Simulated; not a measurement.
# Changed inputs in constrained RPA: ZrS2 (1T sheet), part 2 of 2

What does U in ZrS2 (1T sheet) depend on besides the window?

Constrained RPA on PBEsol, plane waves, PAW.

So far. Step 4 (Changed: 3×3×1 mesh): On the Zr t2g shell, screening brings the on-site interaction from 9.5 eV down to U = 2.06 eV. Step 5 (Changed: accuracy low): On the Zr t2g shell, screening brings the on-site interaction from 9.1 eV down to U = 2.32 eV.

### 8. Changed: PBE

This step: constrained RPA on PBE, plane waves, PAW.

input.yaml

```yaml
crystal:
  lattice:
    - [0.0, 2.57010551, 2.57010551]
    - [2.57010551, -2.57010551, 0.0]
    - [17.09949059, 17.09949059, -17.09949059]
  atoms:
    - { symbol: Zr, position: [0.0, 0.0, 0.3192165679] }
    - { symbol: S, position: [0.3333333333, 0.6666666667, 0.3680819828] }
    - { symbol: S, position: [0.6666666667, 0.3333333333, 0.270351153] }
  periodic: [true, true, false]
kpoints:
  mp_grid: { grid: [6, 6, 1] }
hamiltonian:
  xc: pbe
scf:
  occupations: { method: gaussian, width: 0.08 }
  n_extra_bands: 19
  max_iter: 150
  lower_state_search: "off"
output:
  crpa:
    kmesh: [6, 6, 1]
    target_bands: [c1, c3]
    projections: [{ species: Zr, l: d, shell: 4, orbitals: [dxz, dyz, dxy] }]
```

Run with:

```console
$ dft run input.yaml --threads 4 --pin off --max-ram 14745MiB --backend cpu --events-out ev --progress --plain --runs-dir out
```

Numbers of over 12 decimals in the logs are rounded to 6 here.

What it wrote:

```text
[...]
Crystal: 3 atoms, lattice volume = 338.849 Å³
Basis set: ecut = 420 eV, 6531 PW (Γ)
Bands: 31, of which v1, the nominal top of the filled ones, is band 12 counted from 1 (11 counted from 0)
Symmetry: 12 space group operations
[...]
k-points: 7 of 36
[...]
° read free of the cell's end (the report's vacuum.weakly_bound_levels)
[...]
χ-basis size per q: N_G = 1194..1250
[...]
Site 0, 4D, 3 of 5 d orbitals (Wannier functions 1, 2, 3; wannier90's mr 2, 3, 5):
      screened: U = 2.4071 eV, U' = 1.9339 eV, J = 0.2243 eV
      screened, to within: U = 5.0e-3 eV, U' = 5.0e-3 eV, J = 3.7e-4 eV
      bare: V = 9.2091 eV, V' = 8.4962 eV, J = 0.3172 eV
[...]
[key lines of the parts left out:]
SCF converged after 6 iterations
Free energy (F): -5992.615321 eV
Fermi energy:    -5.827394 eV
```

Run time: 77 s. Hardware: 4 threads of Arm Neoverse V2, shared host; peak memory 1.7 GiB.

This step gave:

```
U                                                 : 2.407 eV
U prime (inter-orbital)                           : 1.934 eV
J                                                 : 0.2243 eV
bare V                                            : 9.209 eV
bare J                                            : 0.3172 eV
stated bound on U                                 : 0.004920 eV
U over bare V                                     : 0.2614
electrons in the window                           : 0
head of the constrained inverse dielectric matrix : 0.5079
least eigenvalue of the projection's overlap      : 0.6026
target functions                                  : 3
bands in the sums                                 : 30
width of the target bands                         : 2.692 eV
weight of the projected orbitals in the window    : 0.7878
```

On the Zr t2g shell, screening brings the on-site interaction from 9.2 eV down to U = 2.41 eV.

### 9. Changed: strain +1.5%

This step: constrained RPA on PBEsol, plane waves, PAW.

The cell differs from the one that the last finished run ended in (a 3.635 → 3.689 Å, b 3.635 → 3.689 Å).

Edit input.yaml of step 8 so:

```diff
@@ -2,4 +2,4 @@
   lattice:
-    - [0.0, 2.57010551, 2.57010551]
-    - [2.57010551, -2.57010551, 0.0]
+    - [0.0, 2.6086570926, 2.6086570926]
+    - [2.6086570926, -2.6086570926, 0.0]
     - [17.09949059, 17.09949059, -17.09949059]
@@ -13,3 +13,3 @@
 hamiltonian:
-  xc: pbe
+  xc: pbesol
 scf:
@@ -24 +24,6 @@
     projections: [{ species: Zr, l: d, shell: 4, orbitals: [dxz, dyz, dxy] }]
+  local_orbitals:
+    kmesh: [12, 12, 1]
+    orbitals: [{ species: Zr, l: d, shell: 4, orbitals: [dxz, dyz, dxy] }]
+    window: { bands: [c1, c3] }
+    seedname: lo
```

What it wrote:

```text
[...]
Crystal: 3 atoms, lattice volume = 349.091 Å³
Basis set: ecut = 420 eV, 6807 PW (Γ)
Bands: 31, of which v1, the nominal top of the filled ones, is band 12 counted from 1 (11 counted from 0)
Symmetry: 12 space group operations
[...]
k-points: 7 of 36
[...]
° read free of the cell's end (the report's vacuum.weakly_bound_levels)
[...]
χ-basis size per q: N_G = 1212..1293
[...]
Site 0, 4D, 3 of 5 d orbitals (Wannier functions 1, 2, 3; wannier90's mr 2, 3, 5):
      screened: U = 2.3921 eV, U' = 1.9170 eV, J = 0.2261 eV
      screened, to within: U = 4.9e-3 eV, U' = 4.9e-3 eV, J = 3.7e-4 eV
      bare: V = 9.2364 eV, V' = 8.5214 eV, J = 0.3204 eV
[...]
[key lines of the parts left out:]
SCF converged after 7 iterations
Free energy (F): -5903.081396 eV
Fermi energy:    -5.904645 eV
```

The job ended after 83 s (4 threads; peak memory 1.7 GiB).

Numbers from this step:

```
U                                                 : 2.392 eV
U prime (inter-orbital)                           : 1.917 eV
J                                                 : 0.2261 eV
bare V                                            : 9.236 eV
bare J                                            : 0.3204 eV
stated bound on U                                 : 0.004871 eV
U over bare V                                     : 0.2590
electrons in the window                           : 0
head of the constrained inverse dielectric matrix : 0.5076
least eigenvalue of the projection's overlap      : 0.6081
target functions                                  : 3
bands in the sums                                 : 30
r.m.s. miss of the model bands                    : 0.001163 eV
width of the target bands                         : 2.448 eV
weight of the projected orbitals in the window    : 0.7931
```

On the Zr t2g shell, screening brings the on-site interaction from 9.2 eV down to U = 2.39 eV.

### 10. Side by side

Times are wall times on 4 threads of Arm Neoverse V2, shared host, good to a factor of about two.

```csv
run,bare V (eV),U (eV),J (eV),bound on U (eV),width (eV),time
target window,9.12,2.333,0.220,0.0047,2.72,79 s
9×9×1 mesh,9.08,2.400,0.220,0.0050,2.72,3.5 min
3×3×1 mesh,9.47,2.063,0.228,0.0044,2.72,20 s
accuracy low,9.12,2.321,0.219,0.0682,2.72,48 s
PBE,9.21,2.407,0.224,0.0049,2.69,77 s
strain +1.5%,9.24,2.392,0.226,0.0049,2.45,83 s
```

### 11. What came out

| Property | Result |
| --- | --- |
| target window | U 2.33 eV, J 0.22 eV |
| 9×9×1 mesh | U 2.40 eV, J 0.22 eV |
| 3×3×1 mesh | U 2.06 eV, J 0.23 eV |
| accuracy low | U 2.32 eV, J 0.22 eV |
| PBE | U 2.41 eV, J 0.22 eV |
| strain +1.5% | U 2.39 eV, J 0.23 eV |

9×9×1 mesh moves U by +0.07 eV at 2.7 times the time. 3×3×1 mesh moves U by −0.27 eV at 0.26 times the time. Accuracy low moves U by −0.01 eV (within the solver's bounds, for the mean over orbitals). PBE moves U by +0.07 eV. Strain +1.5% moves U by +0.06 eV. The printed bound covers the solver alone, not the mesh. The parent state is non-magnetic and the interaction static (zero frequency); U depends on the window and the orbitals, so it belongs to this model alone.

[Paths, hosts, dates, memory and timing lines, banners, echoed tables and standing remarks are left out of the program output.]

[Logs are printed without paths, hosts, clocks, repeated set-up lines and the standing remarks that a program may print on its own settings, such as how far it seeks lower states.]

[Runs of the session that timed out or met a known fault of the program may be left out.]

[Hosts, paths, dates, database ids (printed as entryN), source tags and the programs' standing remarks are cut or masked in the printed files.]
